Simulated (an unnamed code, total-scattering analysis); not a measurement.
## aqueous ZnCl2: neutron diffraction with isotope substitution

Two samples of aqueous ZnCl2 (30 H2O, 2 Zn2+ and 4 Cl-; O 31.2, H 62.5, Zn 2.1, Cl 4.2 atom %; 330 K, fixed volume (mean pressure 0.3 GPa); ρ₀ = 0.0946 Å⁻³) differ only in the isotope of H: D (b = 6.6681 fm) and H (b = -3.7395 fm). Other lengths: O 5.8037, Zn 5.68, Cl 9.5792 fm. The data are simulated by ab initio molecular dynamics with the unnamed code (revPBE-D3(BJ), plane waves, PAW default files, Langevin thermostat, no spin, fixed volume, H with the mass of D). The average runs over 0.70 ps of 96 atoms, so shells between rare elements are rough. Mean temperature 325 K, largest m.s.d. 1.05 Å², energy drift -4 meV an atom (last third less first, no steady trend), Langevin friction 10 ps⁻¹; the first quarter of the run is discarded. Start: last frame of a classical run of this cell at the same density and temperature. So short a stretch relaxes bonds and nearest shells but still remembers its start. It is a liquid as far as so short a run tells. The partials come from the cell's reciprocal vectors below 4 Å⁻¹ and from g(r) above; absorption, incoherent and inelastic scattering are left out. F(Q) = Σ ci cj bi bj (Sij − 1), in barn per steradian and atom:

```tsv
Q (Å⁻¹)	2H	1H	difference
0.9	-0.336	-0.165	-0.171
1.2	-0.287	-0.185	-0.102
1.5	-0.149	-0.188	0.039
1.8	0.237	-0.177	0.414
2.1	0.235	-0.143	0.378
2.4	0.229	-0.084	0.313
2.7	0.073	-0.020	0.093
3.0	-0.024	0.014	-0.037
3.3	-0.091	0.023	-0.114
3.6	-0.075	0.012	-0.087
3.9	-0.055	0.005	-0.059
4.2	-0.046	0.022	-0.068
4.5	-0.065	0.061	-0.125
4.8	-0.090	0.081	-0.171
5.1	-0.094	0.070	-0.164
5.4	-0.073	0.046	-0.120
5.7	-0.043	0.031	-0.074
6.0	-0.017	0.024	-0.041
6.3	0.002	0.014	-0.012
6.6	0.010	-0.006	0.016
6.9	0.011	-0.029	0.040
7.2	0.017	-0.043	0.060
7.5	0.035	-0.046	0.081
7.8	0.055	-0.041	0.096
8.1	0.062	-0.033	0.096
8.4	0.059	-0.024	0.083
8.7	0.055	-0.015	0.070
9.0	0.049	-0.007	0.057
9.3	0.032	-0.001	0.034
9.6	0.008	0.004	0.003
9.9	-0.013	0.011	-0.023
10.2	-0.029	0.015	-0.044
10.5	-0.044	0.017	-0.061
10.8	-0.057	0.017	-0.074
```

The first difference in real space, ΔG(r), in barn (from the pair functions, so without the broadening of a finite Q range):

first difference G(r), r (Å) and value: 0.50 -0.420, 0.58 -0.420, 0.66 -0.420, 0.74 -0.420, 0.82 -0.420, 0.90 -0.132, 0.98 7.259, 1.06 0.303, 1.14 -0.420, 1.22 -0.420, 1.30 -0.420, 1.38 -0.418, 1.46 -0.293, 1.54 0.049, 1.62 -0.101, 1.70 -0.245, 1.78 -0.183, 1.86 -0.195, 1.94 -0.179, 2.02 -0.171, 2.10 -0.166, 2.18 -0.099, 2.26 -0.092, 2.34 -0.140, 2.42 -0.171, 2.50 -0.160, 2.58 -0.145, 2.66 -0.106, 2.74 -0.078, 2.82 -0.088, 2.90 -0.061, 2.98 -0.016, 3.06 0.022, 3.14 0.050, 3.22 0.095, 3.30 0.105, 3.38 0.128, 3.46 0.103, 3.54 0.116

**Question.** Which pairs survive in the difference, and what is the first shell of H?

Pairs without H cancel. ΔG(r) = Σ W [g(r) − 1] with W = 2 c(H) c(j) b(j) Δb, and c(H)² (b₁² − b₂²) for H–H: H–O 0.2359, H–H 0.1191, H–Zn 0.0154, H–Cl 0.0519 barn. At small r, ΔG → −ΣW = -0.422; in this finite cell the H–H term carries (N − 1)/N with N = 60 atoms of H, which gives -0.420.

The first feature, at 0.98 Å, is H–O. n = 4πρ₀ c(O)/W ∫ r² [ΔG − ΔG(0)] dr up to 1.26 Å gives 1.0 O around each H; the coordinates give 1.00 up to 1.26 Å.

Shells of H from the coordinates: O–H at 0.98 Å, 1.0 neighbours to 1.26 Å; H–H at 1.55 Å, 1.0 neighbours to 1.84 Å; H–Cl at 2.22 Å, 0.3 neighbours to 2.84 Å, a soft count (first peaks with a usable minimum only). Counts average over all H, whatever molecule they sit on, and second peaks of a pair (H two bonds away, hydrogen bonds) add features between 1.5 and 2.5 Å that aren't listed. The structure is taken to be the same for both isotopes, which holds least well for H and D.

Measured cost: 68 min on 4 threads of Arm Neoverse V1, shared host (unnamed code, dynamics of 920 steps, revPBE-D3(BJ), ZnH30Cl2O15, 96 atoms, k-mesh 1×1×1, cutoff 420 eV).

[Logs are printed without paths, hosts, clocks, repeated set-up lines and the standing remarks that a program may print on its own settings, such as how far it seeks lower states.]
